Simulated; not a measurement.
# AlCo in the L11 ordering: electron–phonon coupling and resistivity, part 2 of 4

Question: is the lattice of AlCo in the L11 ordering stable, and if so, what are its coupling constant and resistivity?

DFT LDA, scalar-relativistic, plane waves, PAW.

So far. Step 2 (Rough relaxation): The largest force is now zero by symmetry and the largest stress component 0.10 GPa. The relaxed cell has a = 2.641, c = 11.396 Å (conventional setting).

The structure was built from a prototype and need not be the compound's stable phase.

### 3. Relaxation

Lattice constant and positions set the bands and the force constants, so the cell is relaxed first.

Contents of input.yaml:

```yaml
crystal:
  lattice:
    - [3.4381642653, 1.5706575561, 1.5706575561]
    - [1.5706575561, 3.4381642653, 1.5706575561]
    - [1.5706575561, 1.5706575561, 3.4381642653]
  atoms:
    - { symbol: Al, position: [0.0, 0.0, 0.0] }
    - { symbol: Co, position: [0.5, 0.5, 0.5] }
kpoints:
  mp_grid: { grid: [15, 15, 15] }
hamiltonian:
  xc: lda
scf:
  occupations: { method: gaussian, width: 0.1 }
output:
  forces: true
  stress: true
  eigenvalues: true
  write_density: true
  write_potential: true
  elf: true
  volumetric_format: npy
relax:
  adjacent_minimum: "off"
  f_tol: 0.005
  max_steps: 80
  cell: { stress_tol: 0.05 }
```

Run with:

```console
$ dft run input.yaml --threads 4 --pin off --max-ram 8192MiB --backend cpu --events-out ev --progress --plain --runs-dir out
```

Numbers of over 12 decimals in the logs are rounded to 6 here.

The log of the run:

```text
[the first part of the log is left out]
  E_xc         = -199.249890
  E_vxc        = -236.814697  (∫ρ·V_xc dr)
  E_paw        = -1897.982572  (= ΣΔE_a)
  E_vpaw       = -497.063696  (= ΣTr[D̂ρ^β])
  E_aug_tail   = 0.000019  (compensation charges beyond the density's cutoff)
  E_ewald      = -2260.258188
  E_core_change = 0.473967  (= ΣΔE_core)
  E_smearing   = -0.009703  (= −TS)
  E_closure    = 0.000000  (closes the sum)
  Σ components = -5576.211771   (vs F -5576.211771, Δ=0.00e0)
[...]
--- Stress (GPa, compression-positive) ---
        0.003470       0.000464       0.000464
        0.000464       0.003470       0.000464
        0.000464       0.000464       0.003470
  P = ⅓ Tr σ = 0.0035 GPa (0.035 kbar)
--- Band table (eV; the first three rows and the last of 344) ---
[...]
--- Relaxed structure (3 steps of the walk, 3 accepted, 1 SCFs on fresh bases) ---
[...]
cell:  # Å, volume = 22.9694 Å³
    - [3.438828, 1.570416, 1.570416]
    - [1.570416, 3.438828, 1.570416]
    - [1.570416, 1.570416, 3.438828]
  atoms:
    - { symbol: Al, position: [0, 0, 0] }
    - { symbol: Co, position: [0.500000, 0.500000, 0.500000] }
```

It took 7.5 s on 4 threads of Arm Neoverse V2, shared host; peak memory 0.41 GiB.

Little changed from the start: no atom moved by 0.005 Å and no cell edge by 0.1 %.

Numbers from this step:

```
pressure        : 0.003470 GPa
volume per atom : 11.48 Å³
```

ELF in the ac plane of the cell as run, not the conventional one, at fractional y = 0.500, with atoms of Co within 0.2 Å of it. It is the smooth field of the valence electrons, not physical close to the nuclei.

Ten even steps from '_' (0.17) to '@' (0.95), each cell a mean:
```
..____..::--========--::::::
..________..--======------::
..__________..--======----::
::____..--::....--======----
--::__..==##++....::========
==--....--%%@@**::..--======
====--....++@@@@**....--====
======--....**@@@@++....--==
========--....++%%##::__..--
----======--....--==--____::
::----======--........____..
::------======--..__________
..::------======--::________
::..::::--========--::......
```
Columns run along a (4.1 Å), rows up along c (4.1 Å). Atoms in or near the plane, at fractional coordinates: Co at (0.50, 0.50).

Valence density in the ac plane of the cell as run, not the conventional one, at fractional y = 0.500, with atoms of Co within 0.2 Å of it. It is the smooth field of the valence electrons, not physical close to the nuclei.

Ten steps, logarithmic in the rise over the least value, from '0' (0 e/Å³) to '9' (44 e/Å³), each cell a mean:
```
00000000000000
00110000000000
00122100000000
00134431000000
00136763100000
00025897410000
00013799731000
00001379963000
00000137874100
00000013564200
00000001233210
00000000011110
00000000000000
00000000000000
```
Columns run along a (4.1 Å), rows up along c (4.1 Å). Atoms in or near the plane, at fractional coordinates: Co at (0.50, 0.50).

Electrostatic potential energy in the ac plane of the cell as run, not the conventional one, at fractional y = 0.500, with atoms of Co within 0.2 Å of it. With pseudopotentials it is smooth inside the atoms' cores, unlike the true potential.

Values in eV, 14 rows by 14 columns, each cell a mean:
```
 14  13  13  13  14  13  13  12  11  12  13  14  15  15
 14  11   7   5   9  12  13  13  12  11  11  13  14  15
 14  10   0 -10  -9   0   9  13  13  11  11  11  13  14
 14  12   0 -19 -29 -25 -10   7  12  13  11  11  11  13
 13  13   6 -16 -36 -43 -36 -16   4  12  13  11  11  12
 12  13  11  -3 -30 -47 -49 -41 -19   4  12  13  12  11
 12  13  13   9 -12 -38 -49 -50 -41 -16   7  13  13  12
 11  12  13  13   7 -16 -41 -49 -49 -36 -10   9  13  13
 12  11  11  13  13   6 -16 -38 -47 -43 -25   0  12  13
 13  12  11  11  13  13   7 -12 -30 -36 -29  -9   9  14
 14  13  11  11  11  13  13   9  -3 -16 -19 -10   5  13
 15  14  13  11  11  11  13  13  11   6   0   0   7  13
 15  15  14  13  12  11  12  13  13  13  12  10  11  13
 15  15  15  14  13  12  11  12  12  13  14  14  14  14
```
Columns run along a (4.1 Å; values clipped at the 3rd and 97th percentile), rows up along c (4.1 Å). Atoms in or near the plane, at fractional coordinates: Co at (0.50, 0.50).

The largest force is now zero by symmetry and the largest stress component 0.0035 GPa.

### 4. Relaxing tightly for phonons

No force is left; the cell is relaxed once more with another smearing and tight thresholds.

Contents of input.yaml:

```yaml
crystal:
  lattice:
    - [3.4388283962, 1.5704162586, 1.5704162586]
    - [1.5704162586, 3.4388283962, 1.5704162586]
    - [1.5704162586, 1.5704162586, 3.4388283962]
  atoms:
    - { symbol: Al, position: [0.0, 0.0, 0.0] }
    - { symbol: Co, position: [0.5, 0.5, 0.5] }
kpoints:
  mp_grid: { grid: [15, 15, 15] }
hamiltonian:
  xc: lda
scf:
  occupations: { method: methfessel_paxton, width: 0.2 }
output:
  forces: true
  stress: true
  eigenvalues: true
relax:
  adjacent_minimum: "off"
  f_tol: 0.001
  max_steps: 60
  cell: { stress_tol: 0.01 }
```

The log of the run:

```text
[the first part of the log is left out]
  E_xc         = -199.256642
  E_vxc        = -236.823467  (∫ρ·V_xc dr)
  E_paw        = -1897.986853  (= ΣΔE_a)
  E_vpaw       = -497.072333  (= ΣTr[D̂ρ^β])
  E_aug_tail   = 0.000019  (compensation charges beyond the density's cutoff)
  E_ewald      = -2260.539720
  E_core_change = 0.473967  (= ΣΔE_core)
  E_smearing   = 0.000555  (= −TS)
  E_closure    = -0.000000  (closes the sum)
  Σ components = -5576.206768   (vs F -5576.206768, Δ=0.00e0)
[...]
--- Stress (GPa, compression-positive) ---
        0.000745      -0.001045      -0.001045
       -0.001045       0.000745      -0.001045
       -0.001045      -0.001045       0.000745
  P = ⅓ Tr σ = 0.0007 GPa (0.007 kbar)
--- Band table (eV; the first three rows and the last of 344) ---
[...]
--- Relaxed structure (3 steps of the walk, 3 accepted, 1 SCFs on fresh bases) ---
[...]
cell:  # Å, volume = 22.9633 Å³
    - [3.43833929751, 1.569981, 1.569981]
    - [1.569981, 3.43833929751, 1.569981]
    - [1.569981, 1.569981, 3.438339]
  atoms:
    - { symbol: Al, position: [0, 0, 0] }
    - { symbol: Co, position: [0.500000, 0.500000, 0.500000] }
```

Run time: 6 s. Hardware: 4 threads; peak memory 0.4 GiB; 22 s of CPU time.

Little changed from the start: no atom moved by 0.005 Å and no cell edge by 0.1 %.

This step gave:

- pressure: 7.45e-4 GPa

The largest force is now zero by symmetry and the largest stress component 0.0010 GPa, small enough for phonons.

### 5. Phonons: q 2×2×2, k 8×8×8

Couplings are defined for a stable lattice alone, so phonons come first.

Contents of input.yaml:

```yaml
crystal:
  lattice:
    - [3.4383392975, 1.5699809102, 1.5699809102]
    - [1.5699809102, 3.4383392975, 1.5699809102]
    - [1.5699809102, 1.5699809102, 3.4383392975]
  atoms:
    - { symbol: Al, position: [0.0, 0.0, 0.0] }
    - { symbol: Co, position: [0.5, 0.5, 0.5] }
kpoints:
  mp_grid: { grid: [8, 8, 8] }
hamiltonian:
  xc: lda
scf:
  occupations: { method: methfessel_paxton, width: 0.2 }
output:
  eigenvalues: true
phonons:
  method: dfpt
  qmesh: [2, 2, 2]
  temperatures: { t_max: 1000, t_step: 50 }
  qpath:
    path:
      - [[0.0, 0.0, 0.0], [0.5, 0.5, 0.5], [0.80644452, 0.19355548, 0.5]]
      - [[0.5, -0.19355548, 0.19355548], [0.5, 0.0, 0.0], [0.0, 0.0, 0.0], [0.34677774, -0.34677774, 0.0]]
      - [[0.65322226, 0.0, 0.34677774], [0.5, 0.0, 0.5], [0.0, 0.0, 0.0]]
    npoints: 10
```

The log of the run:

```text
[...]
Crystal: 2 atoms, lattice volume = 22.963 Å³
Basis set: ecut = 420 eV, 445 PW (Γ), exchange–correlation on 60×60×60 points (8 copies of the dense FFT grid, shifted against one another)
Bands: 14, of which v1, the nominal top of the filled ones, is band 10 counted from 1 (9 counted from 0)
Symmetry: 12 space group operations
k-points: 65 of 512
[...]
SCF iter   1: F=—  HF=-5576.208367 eV  |F-HF|=—  |Δ(HF+E_count)|=         —  Δρ=2.29e-2  dr2=5.85e-2  ethr=1.77e-3  ⟨swp⟩=4.1  Hψ=4246  notcnv=0
[...]
SCF iter   8: F=-5576.198875 eV  HF=-5576.198875 eV  |F-HF|=7.28e-12  |Δ(HF+E_count)|=  2.91e-11  S|Δr|=    0.00e0  Δρ=2.20e-7  dr2=6.54e-12  ethr=1.00e-12  ⟨swp⟩=4.5  Hψ=4119  notcnv=0
SCF 1 converged in 8 iterations: F = -5576.198875 eV  dr2 = 6.54e-12
[...]
SCF iter   1: F=—  HF=-5576.198883 eV  |F-HF|=—  |Δ(HF+E_count)|=         —  Δρ=6.91e-7  dr2=1.15e-10  ethr=1.96e-8  ⟨swp⟩=3.4  Hψ=7098  notcnv=0
eigensolver tolerance schedule: the retry pair's looser diagonalisation over-reported the residual by 34116.74 of it (diagonalisation noise at 0.27 of the residual, at the tolerance the schedule requests for it); recorded, not acted on — ethr = c·dr2/N_el stays at c = 1.0e-1
[...]
SCF iter   2: F=—  HF=-5576.198875 eV  |F-HF|=—  |Δ(HF+E_count)|=   7.40e-6  S|Δr|=    0.00e0  Δρ=2.80e-7  dr2=2.00e-11  ethr=1.00e-12  ⟨swp⟩=3.0  Hψ=2010  notcnv=0
SCF iter   3: F=-5576.198875 eV  HF=-5576.198875 eV  |F-HF|=4.55e-12  |Δ(HF+E_count)|=  3.64e-12  S|Δr|=    0.00e0  Δρ=1.42e-7  dr2=5.33e-12  ethr=1.00e-12  ⟨swp⟩=3.5  Hψ=2474  notcnv=0
SCF 2 converged in 3 iterations: F = -5576.198875 eV  dr2 = 5.33e-12
phonons: the bands overlap, so this run is a metal and interpolates without the dipole-dipole term. If the crystal is really an insulator or semiconductor, its LO-TO splitting is missing
NSCF: frozen V_eff on 65 k-points
[...]
DFPT response loops at q = (0, 0, 0) (fractional): preconditioner auto → Kerker (q_TF=auto, 2.666 Å⁻¹) (partly filled bands, converged f_vac=0.000); β = 1.00, the filter's whole step (`scf.mixing.beta` (0.50) is not read by the response loops under this deck's `scf.mixing.preconditioner`; to damp them name `kerker` or `kerker_dos`, under which they read `scf.mixing.beta`, and type it under 1.00, their step now; both keys bind the ground state too); Broyden in place of MSR1
[...]
SCF converged after 8 iterations
Stability not checked: this state was not tested for a lower state beside it, because cold or Methfessel-Paxton smearing, or corrected tetrahedra, fill the levels in a way that the test cannot read (fill_not_monotonic; see scf.lower_state_search)
Free energy (F): -5576.198875 eV
[...]
Internal energy: -5576.192770 eV  (E = F + TS)
E sigma→0 (E₀):  -5576.197349 eV
Entropy (-TS):   -0.006106 eV (-3.053 meV/atom)
Fermi energy:    14.092958 eV
[...]
--- Band table (eV; the first three rows and the last of 65) ---
  k-point 0: bands = [... 6 lower, 12.5923, 12.7064, 12.7064, 13.6184, 13.6184, 17.8407, 29.1891, 29.1891]
  k-point 1: bands = [... 6 lower, 12.0798, 12.5562, 12.9138, 13.5500, 14.3769, 18.1007, 24.9259, 27.4510]
  k-point 2: bands = [... 6 lower, 11.8873, 12.2412, 13.3449, 13.4939, 15.4208, 18.7027, 20.7538, 26.0757]
  k-point 64: bands = [... 6 lower, 12.1703, 12.7065, 12.7065, 13.7000, 13.7000, 24.1240, 27.9924, 27.9924]
--- Phonons (Γ-DFPT): 2 representative perturbations + reference (Σ response iterations 7) ---
  ASR residual: 1.161e-4 → 0.000e0 eV/Å²; symmetrization residual: 6.855e-7 eV/Å²
  ASR residual per site (eV/Å²): 1.16e-6 1.16e-4
  Γ frequencies (cm⁻¹): 0.00 0.00 0.00 216.55 216.55 386.40
--- Phonons (arbitrary-q DFPT): 4 irreducible q on the 2×2×2 mesh ---
  q = [0.0000, 0.0000, 0.0000] (star 1, of the zone-centre solve; hermiticity 2.49e-7, symmetrization 4.05e-13): -0.00 -0.00 0.00 216.55 216.55 386.40
  q = [0.0000, 0.0000, -0.5000] (star 3, 4 solved perturbations in 820 linear systems a pass and spin channel, the states on 260 of 512 k-point pairs; hermiticity 2.64e-8, symmetrization 1.58e-13): 161.91 167.88 214.05 286.13 316.06 432.34
[...]
q = [-0.5000, -0.5000, -0.5000] (star 1, 2 solved perturbations on 150 of 512 k-point pairs; hermiticity 2.25e-12, symmetrization 5.00e-13): 84.22 84.22 185.62 185.62 236.58 341.19
  sum rule: each row above includes the acoustic sum rule's correction from the zone centre's row sums; it moved no ω² by more than (0.74 cm⁻¹)²
  mesh force constants: q→R imaginary residual 2.35e-17; ASR residual 1.161e-4 → 0.000e0 eV/Å²; symmetrization residual 5.329e-15 eV/Å²
  interpolated dispersion: 73 rows × 6 modes
  density of states and harmonic sums: on the 28×28×28 q-mesh, interpolated from the force constants of a 2×2×2 supercell (no non-analytic term)
  largest difference from the sums on the solved wave vectors: F 1.37e-1 eV, S 1.94e-4 and C_V 5.74e-5 eV/K
  zero-point energy: 0.087214 eV/cell   skipped modes (ω ≤ 0): 180, of them read as no rigid motion or as one in doubt: 177 (8.432e-2 modes/cell left out, lowest -81.34 cm⁻¹)   left out of the sums: 1.41e-2 of the cell's modes: C_V's classical limit lies that fraction below 3 k_B per atom; for a crystal, a wire or a layer, F and S can be off by more, and a phonons.interpolated_qmesh denser along its periods is the remedy for the sampling
```

It took 29 s on 4 threads; peak memory 0.57 GiB.

The column dr2 measures how far the density is from self-consistency, as an energy; F and HF (Harris–Foulkes) agree once it is small.

This step gave:

| Quantity | Value |
| --- | --- |
| share of imaginary modes in the plain interpolation between solved wavevectors | 0.0143 |
| highest frequency, solved or plainly interpolated | 438.5 cm⁻¹ |

Solved on the 2×2×2 mesh alone; all other wavevectors are interpolated. Phonon branches along the path, in cm⁻¹:

```
     point  branch 1  branch 2  branch 3  branch 4  branch 5  branch 6
         Γ         0         0         0       217       217       386
   halfway        56        56       153       203       203       371
         T        84        84       186       186       237       341
   halfway        45       126       223       252       338       345
        H2        82       168       213       326       366       401
jump to H0        82       168       213       326       366       401
   halfway       138       170       210       322       338       414
         L       162       168       214       286       316       432
   halfway       122       126       141       250       334       362
         Γ         0         0         0       217       217       386
   halfway        97       152       157       280       356       357
        S0        91       168       212       328       372       396
jump to S2        91       168       212       328       372       396
   halfway       -43       147       209       319       339       428
         F       -81       128       207       294       344       438
   halfway        54        92       174       259       334       363
         Γ         0         0         0       217       217       386
```

The phonon branches as a text plot (rows in cm⁻¹; labels by their first letter):

```
    428 |                  *****                    ******
    406 |             **  *     *              ** **      *
    384 |**         **  **          *******  **  *            ***
    363 |  **          *  *      ***       **   * *        ***
    341 |    **********          **          ***   ******** *
    319 |         *   ***********          *   **** **
    298 |            *      **     *         **       ****   *
    276 |        *  *         ***   *     * *             **
    254 |       *  *             **      * *                ***
    233 |     ** ***               **** ***                   **
    211 |*** *  **  ************      ***       **********      *
    189 |   ****                *              *          **
    168 |             ************           *******        *
    146 |  *        **     **   ***        **       **       *
    124 |          *      *       **      **   **     *****   *
    103 | *      **     **         **     * ***  *         *   *
     81 |    ****                   **   * *      *         **
     59 |  **    **    *             *  * *        *        *** *
     38 |**        ****               * **                 *   *
     16 |*                            * *                       *
     -5 |                              *            *
    -27 |                                                 *
    -49 |                                            *
    -70 |                                             ****
         Γ    T        H|H    L        Γ         S|S   F        Γ
```

Lowest modes at the softest wavevector of the mesh. The modes at q = (0.500, 0.500, 0.000) (shares of kinetic energy by element, %) (negative means imaginary):

```
mode  frequency (cm⁻¹)  Al %  Co %
   1             -81.3    26    74
   2             127.7    18    82
   3             207.3     6    94
   4             293.6    82    18
   5             344.3    72    28
   6             438.5    97     3
```

Displacements in mode 1 (-81.3 cm⁻¹), the largest set to 1, in the home cell:
```
Al1  0.53  0.53  0.52
Co2  0.22  0.22 -1.00
```

Displacements in mode 5 (344.3 cm⁻¹), the largest set to 1, in the home cell:
```
Al1 -0.88 -0.88 -1.00
Co2 -0.02 -0.02 -0.68
```

Among the solved wavevectors the lowest mode, translations apart, is -81.3 cm⁻¹, imaginary.

(Part 2 of 4 ends here.)

[Logs are printed without paths, hosts, clocks, repeated set-up lines and the standing remarks that a program may print on its own settings, such as how far it seeks lower states.]

[Hosts, paths, dates, database ids (printed as entryN), source tags and the programs' standing remarks are cut or masked in the printed files.]
